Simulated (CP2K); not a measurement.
# NEXAFS of allyl alcohol from linear-response TDDFT

Aim: the absorption lines of gas-phase allyl alcohol (O K edge), atom by atom, and how they depend on functional, basis and the core-level correction.

Main program and level: CP2K 2026.2; linear-response TDDFT with core-valence separation, all-electron GAPW.

## Step 1: Set-up

Bond lengths: C1–C2 1.339 Å, C2–C3 1.493 Å, C3–O4 1.418 Å, C1–H5 1.086 Å, C1–H6 1.086 Å, C2–H7 1.088 Å, C3–H8 1.094 Å, C3–H9 1.095 Å, O4–H10 0.972 Å. Angles: C1–C2–C3 124.7°, C1–C2–H7 119.2°, C3–C2–H7 116.1°, C2–C1–H5 121.9°, C2–C1–H6 120.7°, H5–C1–H6 117.5°, C2–C3–O4 108.3°, C2–C3–H8 110.3°, C2–C3–H9 112.6°, O4–C3–H8 108.5°, O4–C3–H9 108.7°, H8–C3–H9 108.4°, C3–O4–H10 106.6°.

## Step 2: Relaxing the start structure

The start structure is a rough guess, built from the bonding pattern.

Input file run.inp:

```
&GLOBAL
  PROJECT mol
  RUN_TYPE GEO_OPT
  PRINT_LEVEL LOW
  PREFERRED_DIAG_LIBRARY SCALAPACK
&END GLOBAL
&MOTION
  &GEO_OPT
    OPTIMIZER BFGS
    MAX_ITER 60
    MAX_FORCE 6.0E-4
    MAX_DR 6.0E-3
    RMS_DR 3.0E-3
  &END GEO_OPT
&END MOTION
&FORCE_EVAL
  &DFT
    BASIS_SET_FILE_NAME BASIS_MOLOPT_UZH
    POTENTIAL_FILE_NAME POTENTIAL_UZH
    CHARGE 0
    &MGRID
      CUTOFF 320
      REL_CUTOFF 40
    &END MGRID
    &SCF
      EPS_SCF 1.0E-6
      MAX_SCF 60
    &END SCF
    &XC
      &XC_FUNCTIONAL PBE
      &END XC_FUNCTIONAL
    &END XC
  &END DFT
  &SUBSYS
    &CELL
      ABC 12 12 12
      PERIODIC XYZ
    &END CELL
    &TOPOLOGY
      &CENTER_COORDINATES
      &END CENTER_COORDINATES
    &END TOPOLOGY
    &COORD
      C     1.540100   -0.031100    0.115200
      C     0.307000   -0.553400    0.098100
      C    -0.886400    0.107000   -0.508200
      O    -1.849700    0.309400    0.512300
      H     1.758400    0.938000   -0.323100
      H     2.364300   -0.571600    0.571500
      H     0.138100   -1.530500    0.545700
      H    -1.324600   -0.534800   -1.277900
      H    -0.646400    1.074300   -0.960600
      H    -1.400800    0.792700    1.226900
    &END COORD
    &KIND C
      BASIS_SET TZV2P-MOLOPT-PBE-GTH-q4
      POTENTIAL GTH-PBE-q4
    &END KIND
    &KIND O
      BASIS_SET TZV2P-MOLOPT-PBE-GTH-q6
      POTENTIAL GTH-PBE-q6
    &END KIND
    &KIND H
      BASIS_SET TZV2P-MOLOPT-PBE-GTH-q1
      POTENTIAL GTH-PBE-q1
    &END KIND
  &END SUBSYS
&END FORCE_EVAL
```

Run with:

```console
> OMP_NUM_THREADS=2 cp2k.psmp -i run.inp -o run.out
```

Numbers of over 12 decimals in the logs are rounded to 6 here.

The log of the run:

```text
 [... set-up and first SCF ...]
    16 DIIS/Diag.  0.70E-06    1.0     0.00000034       -36.6233291826 -1.38E-12
  *** SCF run converged in    16 steps ***
  Electronic density on regular grids:        -24.0000000238       -0.0000000238
  Core density on regular grids:               23.9999999985       -0.0000000015
  Total charge density on r-space grids:       -0.0000000254
  Total charge density g-space grids:          -0.0000000254
  Overlap energy of the core charge distribution:               2.46621e-06
[...]
Total charge density on r-space grids:        0.0000000345
  Total charge density g-space grids:           0.0000000345
  Overlap energy of the core charge distribution:               2.23116e-06
  Self energy of the core charge distribution:                -89.974636
  Core Hamiltonian energy:                                     27.323383
  Hartree energy:                                              36.872853
  Exchange-correlation energy:                                -10.847370
  Total energy:                                               -36.625769
 ENERGY| Total FORCE_EVAL ( QS ) energy [hartree]            -36.625769
```

Run time: 9.9 min. Hardware: 2 threads of Arm Neoverse V2, shared host; peak memory 1 GiB.

The optimisation converged. Bond lengths (Å): C1–C2 1.338, C2–C3 1.498, C3–O4 1.446, C–H 1.090 to 1.105, O–H 0.973.

## Step 3: O K edge, PBEh(45%), aug-cc-pVDZ

One atom of each bonding pattern is excited: O4 (bonded to C and H).

Input file run.inp:

```
&GLOBAL
  PROJECT mol
  RUN_TYPE ENERGY
  PRINT_LEVEL LOW
  PREFERRED_DIAG_LIBRARY SCALAPACK
&END GLOBAL
&FORCE_EVAL
  &DFT
    BASIS_SET_FILE_NAME EMSL_BASIS_SETS
    POTENTIAL_FILE_NAME POTENTIAL
    AUTO_BASIS RI_XAS MEDIUM
    CHARGE 0
    &MGRID
      CUTOFF 300
      REL_CUTOFF 50
      NGRIDS 5
    &END MGRID
    &QS
      METHOD GAPW
    &END QS
    &POISSON
      PERIODIC NONE
      PSOLVER WAVELET
    &END POISSON
    &SCF
      SCF_GUESS ATOMIC
      EPS_SCF 1.0E-07
      MAX_SCF 60
    &END SCF
    &XC
      &XC_FUNCTIONAL
        &HYB_GGA_XC_PBEH
          _BETA 0.45
        &END HYB_GGA_XC_PBEH
      &END XC_FUNCTIONAL
      &HF
        FRACTION 0.45
        &MEMORY
          MAX_MEMORY 3600
        &END MEMORY
      &END HF
    &END XC
    &XAS_TDP
      &DONOR_STATES
        DEFINE_EXCITED BY_INDEX
        ATOM_LIST 4
        STATE_TYPES 1s
        N_SEARCH 4
        LOCALIZE
      &END DONOR_STATES
      TAMM_DANCOFF T
      N_EXCITED 30
      GRID O 150 200
      &KERNEL
        RI_REGION 3
        &XC_FUNCTIONAL
          &HYB_GGA_XC_PBEH
            _BETA 0.45
          &END HYB_GGA_XC_PBEH
        &END XC_FUNCTIONAL
        &EXACT_EXCHANGE
          FRACTION 0.45
        &END EXACT_EXCHANGE
      &END KERNEL
    &END XAS_TDP
    &LOCALIZE
    &END LOCALIZE
  &END DFT
  &SUBSYS
    &CELL
      ABC 13 13 13
      PERIODIC NONE
    &END CELL
    &TOPOLOGY
      &CENTER_COORDINATES
      &END CENTER_COORDINATES
    &END TOPOLOGY
    &COORD
      C     1.543789   -0.082482    0.239265
      C     0.302740   -0.572552    0.141863
      C    -0.820619    0.125298   -0.562758
      O    -1.936528    0.378178    0.321466
      H     1.814635    0.870713   -0.220467
      H     2.332701   -0.617368    0.768285
      H     0.048254   -1.525811    0.614056
      H    -1.237042   -0.506482   -1.360943
      H    -0.462666    1.062099   -1.025605
      H    -1.585263    0.868407    1.084839
    &END COORD
    &KIND C
      BASIS_SET aug-cc-pVDZ
      POTENTIAL ALL
    &END KIND
    &KIND O
      BASIS_SET aug-cc-pVDZ
      POTENTIAL ALL
    &END KIND
    &KIND H
      BASIS_SET aug-cc-pVDZ
      POTENTIAL ALL
    &END KIND
  &END SUBSYS
&END FORCE_EVAL
```

The log of the run:

```text
[banner, memory and clock lines left out]
 [... set-up lines ...]
 [... banner ...]
 TOTAL NUMBERS AND MAXIMUM NUMBERS
  Total number of            - Atomic kinds:                                   3
                             - Atoms:                                         10
                             - Shell sets:                                    62
                             - Shells:                                        66
                             - Primitive Cartesian functions:                110
                             - Cartesian basis functions:                    154
                             - Spherical basis functions:                    146
  Maximum angular momentum of the orbital basis functions:                     2
 SCF PARAMETERS         Density guess:                                    ATOMIC
                        max_scf:                                              60
                        max_scf_history:                                       0
                        max_diis:                                              4
                        eps_scf:                                        1.00E-07
                        eps_scf_history:                                0.00E+00
                        eps_diis:                                       1.00E-01
                        eps_eigval:                                     1.00E-05
                        level_shift [a.u.]:                             0.000000
                        Mixing method:                           DIRECT_P_MIXING
                        No outer SCF
 Extrapolation method: initial_guess
 Number of electrons:                                                         32
 Number of occupied orbitals:                                                 16
 Number of molecular orbitals:                                                16
 Number of orbital functions:                                                146
 Number of independent orbital functions:                                    146
 SCF WAVEFUNCTION OPTIMIZATION
  Step     Update method      Time    Convergence         Total energy    Change
     1 P_Mix/Diag. 0.40E+00    6.9     0.67648718      -193.7356310281 -1.94E+02
     2 P_Mix/Diag. 0.40E+00    2.2     0.26349991      -193.2701653483  4.65E-01
     3 P_Mix/Diag. 0.40E+00    2.2     0.13610887      -193.0801929133  1.90E-01
     4 P_Mix/Diag. 0.40E+00    2.2     0.08587859      -193.0011840452  7.90E-02
     5 DIIS/Diag.  0.59E-02    2.2     0.08476253      -192.9668306571  3.44E-02
     6 DIIS/Diag.  0.25E-02    2.2     0.00061063      -192.9346175362  3.22E-02
     7 DIIS/Diag.  0.24E-02    2.2     0.00171685      -192.9346190607 -1.52E-06
     8 DIIS/Diag.  0.14E-02    2.2     0.00643710      -192.9346213855 -2.32E-06
     9 DIIS/Diag.  0.19E-03    2.2     0.00064962      -192.9346285348 -7.15E-06
    10 DIIS/Diag.  0.80E-04    2.2     0.00003073      -192.9346286075 -7.26E-08
    11 DIIS/Diag.  0.25E-04    2.1     0.00000791      -192.9346286104 -2.97E-09
    12 DIIS/Diag.  0.66E-05    2.2     0.00000205      -192.9346286107 -2.37E-10
    13 DIIS/Diag.  0.12E-05    2.2     0.00000072      -192.9346286107 -2.44E-11
    14 DIIS/Diag.  0.49E-06    2.2     0.00000021      -192.9346286107 -2.22E-12
    15 DIIS/Diag.  0.29E-06    2.2     0.00000024      -192.9346286107 -4.83E-13
    16 DIIS/Diag.  0.18E-06    2.2     0.00000011      -192.9346286107 -5.68E-14
    17 DIIS/Diag.  0.76E-07    2.2     0.00000001      -192.9346286107  1.14E-13
  *** SCF run converged in    17 steps ***
  Electronic density on regular grids:        -24.5229639359        7.4770360641
  Core density on regular grids:               32.0000000000       -0.0000000000
  Hard and soft densities (Lebedev):         -158.4416404660     -150.9646040197
  Total Rho_soft + Rho1_hard - Rho1_soft      -32.0000003822
  Total charge density (r-space):              -0.0000003822
  Total Rho_soft + Rho0_soft (g-space):        -0.0000004412
  Overlap energy of the core charge distribution:               8.17432e-06
  Self energy of the core charge distribution:               -168.711204
  Core Hamiltonian energy:                                    -25.596929
  Hartree energy:                                              60.179441
  Exchange-correlation energy:                                 -6.594218
  Hartree-Fock Exchange energy:                               -11.634733
  GAPW| Exc from hard and soft atomic rho1:                    -8.618324
  GAPW| local Eh = 1 center integrals:                        -31.958671
  Total energy:                                              -192.934629
  !===========================================================================!
  !                              XAS TDP                                      !
  !    Starting TDDFPT driven X-rays absorption spectroscopy calculations     !
  !===========================================================================!
  # Create and initialize the XAS_TDP environment
 LOCALIZE| The spread relative to a set of orbitals is computed
 LOCALIZE| Orbitals to be localized: Those with index between          1 and        4
 LOCALIZE| Spread defined by the Berry phase operator
 LOCALIZE| Optimal unitary transformation generated by Jacobi algorithm
  XAS_TDP| Reference calculation: Restricted Closed-Shell Kohn-Sham
  XAS_TDP| Tamm-Dancoff Approximation (TDA): On
  XAS_TDP| Transition Dipole Representation: VELOCITY
  XAS_TDP| EPS_PGF_XAS: 1.0E-05 (= EPS_PGF_ORB)
  XAS_TDP| EPS_FILTER: 1.0E-10
  XAS_TDP| Radial Grid(s) Info: Kind,  na,  nr
                                   O, 150, 200
  XAS_TDP| RI Region's Radius:  3.00 Ang
  XAS_TDP| XC Kernel Functional(s) used for the kernel:
 [... set-up lines ...]
  XAS_TDP| Exact Exchange Kernel: Yes
  EXACT_EXCHANGE| Scale: 0.450
  EXACT_EXCHANGE| Potential : Coulomb
  EXACT_EXCHANGE| EPS_SCREENING: 1.0E-08
  XAS_TDP| Overlap matrix occupation:  1.00
  # Localizing core orbitals for better identification
    Spread Functional     sum_in -w_i ln(|z_in|^2)    sum_in w_i(1-|z_in|^2)
                          sum_in w_i(1-|z_in|^2)/n
    Initial Spread (Berry) :                 0.4804860193        0.4796430975
                                             0.1199107744
    Localization by iterative Jacobi rotation
    Localization  for spin   1 converged in      2 iterations
    Spread Functional     sum_in -w_i ln(|z_in|^2)    sum_in w_i(1-|z_in|^2)
                          sum_in w_i(1-|z_in|^2)/n
    Total Spread (Berry) :                   0.3487228377        0.3483751123
                                             0.0870937781
  # Diagonalize localized MOs wrt the KS matrix in the subspace of each excited
    atom for better donor state identification.
  # Assign the relevant subset of the    4  lowest energy MOs to excited atoms
                    Associated    Associated        Distance to   MO spread (Ang^2)
  Spin  MO index    atom index     atom kind    MO center (Ang)   -w_i ln(|z_ij|^2)
     1         1             4             O          1.168E-04           1.498E-02
  # Integrating the xc kernel on the atomic grids ...
      Excited atom, natoms in RI_REGION:
                 4                    7
  # Computing the RI 3-center Coulomb integrals ...
  # Computing the RI 3-center Exchange integrals for batch    1(/   1) of 1 atoms of kind: O
  # Start of calculations for donor state of type 1s for atom   4 of kind O
    The following localized MO(s) have been associated with the donor state(s)
    based on the overlap with the components of a minimal STO basis:
                                             Spin   MO index     overlap(sum)
                                                1          1          0.99739
    The next best overlap for spin 1 is 0.00000 for MO with index    1
    Mulliken population analysis retricted to the associated MO(s) yields:
                                                  Spin  MO index     charge
                                                     1         1      0.998
    Calculations done:
    First singlet XAS excitation energy (eV):                530.088811
  !===========================================================================!
  !     End of TDDFPT driven X-rays absorption spectroscopy calculations      !
  !===========================================================================!
 ENERGY| Total FORCE_EVAL ( QS ) energy [hartree]           -192.934629
```

Elapsed: 47 s, on 2 threads; peak memory 1.5 GiB.

146 basis functions. The leading line of an atom is its first one with 35 % of the strongest within 2.5 eV of its lowest line over the strength cut. The first lines with a strength over 0.0015, states within 0.01 eV together:

| atom | energy (eV) | states | strength, one atom |
| --- | --- | --- | --- |
| O4 (bonded to C and H) | 530.09 | 1 | 0.0139 |
|  | 530.88 | 1 | 0.0247 |
|  | 532.02 | 1 | 0.0022 |
|  | 532.21 | 1 | 0.0021 |
|  | 532.45 | 1 | 0.0021 |
|  | 532.86 | 1 | 0.0134 |
|  | 533.10 | 1 | 0.0062 |

On this uncorrected scale the thresholds (GW2X ionisation energy less its shift, from the run below) lie at O4 533.1 eV; lines above them are discretised continuum.

Broadened with Gaussians of full width 0.5 eV, alike atoms added (oscillator strength per eV; rows of zeros left out):

| E (eV) | sum |
| --- | --- |
| 529.50 | 0.001 |
| 529.75 | 0.007 |
| 530.00 | 0.024 |
| 530.25 | 0.020 |
| 530.50 | 0.013 |
| 530.75 | 0.039 |
| 531.00 | 0.039 |
| 531.25 | 0.010 |
| 531.50 | 0.001 |
| 531.75 | 0.002 |
| 532.00 | 0.007 |
| 532.25 | 0.009 |
| 532.50 | 0.012 |
| 532.75 | 0.027 |
| 533.00 | 0.035 |
| 533.25 | 0.022 |
| 533.50 | 0.010 |
| 533.75 | 0.008 |
| 534.00 | 0.015 |
| 534.25 | 0.020 |
| 534.50 | 0.017 |
| 534.75 | 0.013 |
| 535.00 | 0.007 |
| 535.25 | 0.004 |
| 535.50 | 0.007 |
| 535.75 | 0.013 |
| 536.00 | 0.010 |
| 536.25 | 0.006 |
| 536.50 | 0.010 |
| 536.75 | 0.007 |
| 537.00 | 0.002 |
| 537.25 | 0.005 |
| 537.50 | 0.009 |
| 537.75 | 0.005 |
| 538.00 | 0.002 |
| 538.25 | 0.002 |
| 538.50 | 0.002 |
| 538.75 | 0.002 |
| 539.00 | 0.002 |
| 539.25 | 0.003 |
| 539.50 | 0.006 |

## Step 4: GW2X correction, O K edge

Changed: GW2X switched on. The orbitals of the earlier run with this functional and basis are copied in, so most of the SCF is skipped.

run.inp, as its differences from that of step 3:

```diff
@@ -25,3 +25,3 @@
     &SCF
-      SCF_GUESS ATOMIC
+      SCF_GUESS RESTART
       EPS_SCF 1.0E-07
@@ -64,2 +64,4 @@
       &END KERNEL
+      &GW2X
+      &END GW2X
     &END XAS_TDP
```

The log of the run:

```text
 [... SCF ...]
 Total energy:                                              -192.934629
 [...]
  # Start of calculations for donor state of type 1s for atom   4 of kind O
    The following localized MO(s) have been associated with the donor state(s)
    based on the overlap with the components of a minimal STO basis:
                                             Spin   MO index     overlap(sum)
                                                1          1          0.99739
    The next best overlap for spin 1 is 0.00000 for MO with index    1
    Mulliken population analysis retricted to the associated MO(s) yields:
                                                  Spin  MO index     charge
                                                     1         1      0.998
    - GW2X correction for donor MO with spin  1 and MO index    1:
                             iteration                convergence (eV)
                                     1                       16.943129
                                     2                        4.132151
                                     3                        0.090133
                                     4                        0.000036
      Final GW2X shift for this donor MO (eV):   5.343836
    Calculations done:
    First singlet XAS excitation energy (eV):                535.432648
    Ionization potentials for XPS (GW2X):                    538.471939
  !===========================================================================!
  !     End of TDDFPT driven X-rays absorption spectroscopy calculations      !
  !===========================================================================!
 ENERGY| Total FORCE_EVAL ( QS ) energy [hartree]           -191.942316
```

Elapsed: 13 s, on 2 threads; peak memory 1.4 GiB.

The closing ENERGY line (-191.942 Ha) differs from the SCF total energy (-192.935 Ha); it is printed after the GW2X step and isn't used here.

Against PBEh(45%) in aug-cc-pVDZ, the leading line moves by +5.34 eV, to 535.43 eV.

| atom | GW2X shift (eV) | core ionisation energy (eV) | leading line (eV) | term value (eV) |
| --- | --- | --- | --- | --- |
| O4 | 5.34 | 538.47 | 535.43 | 3.04 |

## Step 5: Another functional, O K edge

Changed: functional from PBEh(45%) to PBE0.

run.inp, as its differences from that of step 3:

```diff
@@ -32,3 +32,2 @@
         &HYB_GGA_XC_PBEH
-          _BETA 0.45
         &END HYB_GGA_XC_PBEH
@@ -36,3 +35,3 @@
       &HF
-        FRACTION 0.45
+        FRACTION 0.25
         &MEMORY
@@ -57,3 +56,2 @@
           &HYB_GGA_XC_PBEH
-            _BETA 0.45
           &END HYB_GGA_XC_PBEH
@@ -61,3 +59,3 @@
         &EXACT_EXCHANGE
-          FRACTION 0.45
+          FRACTION 0.25
         &END EXACT_EXCHANGE
```

The log of the run:

```text
 [... SCF ...]
 Total energy:                                              -192.917490
 [...]
  # Start of calculations for donor state of type 1s for atom   4 of kind O
    The following localized MO(s) have been associated with the donor state(s)
    based on the overlap with the components of a minimal STO basis:
                                             Spin   MO index     overlap(sum)
                                                1          1          0.99696
    The next best overlap for spin 1 is 0.00000 for MO with index    1
    Mulliken population analysis retricted to the associated MO(s) yields:
                                                  Spin  MO index     charge
                                                     1         1      0.997
    Calculations done:
    First singlet XAS excitation energy (eV):                521.364629
  !===========================================================================!
  !     End of TDDFPT driven X-rays absorption spectroscopy calculations      !
  !===========================================================================!
 ENERGY| Total FORCE_EVAL ( QS ) energy [hartree]           -192.917490
```

It took 42 s on 2 threads; peak memory 1.5 GiB.

Against PBEh(45%) in aug-cc-pVDZ, the leading line moves by -8.72 eV, to 521.37 eV; the strength of O4's goes from 0.0139 to 0.0068. The next line of O4 over the strength cut lies 0.61 eV higher, against 0.79.

[end of part 1 of 2]

[Banner, clock and machine lines of the logs are left out without a mark of their own.]

[Logs are printed without paths, hosts, clocks, repeated set-up lines and the standing remarks that a program may print on its own settings, such as how far it seeks lower states.]

[Hosts, paths, dates, database ids (printed as entryN), source tags and the programs' standing remarks are cut or masked in the printed files.]
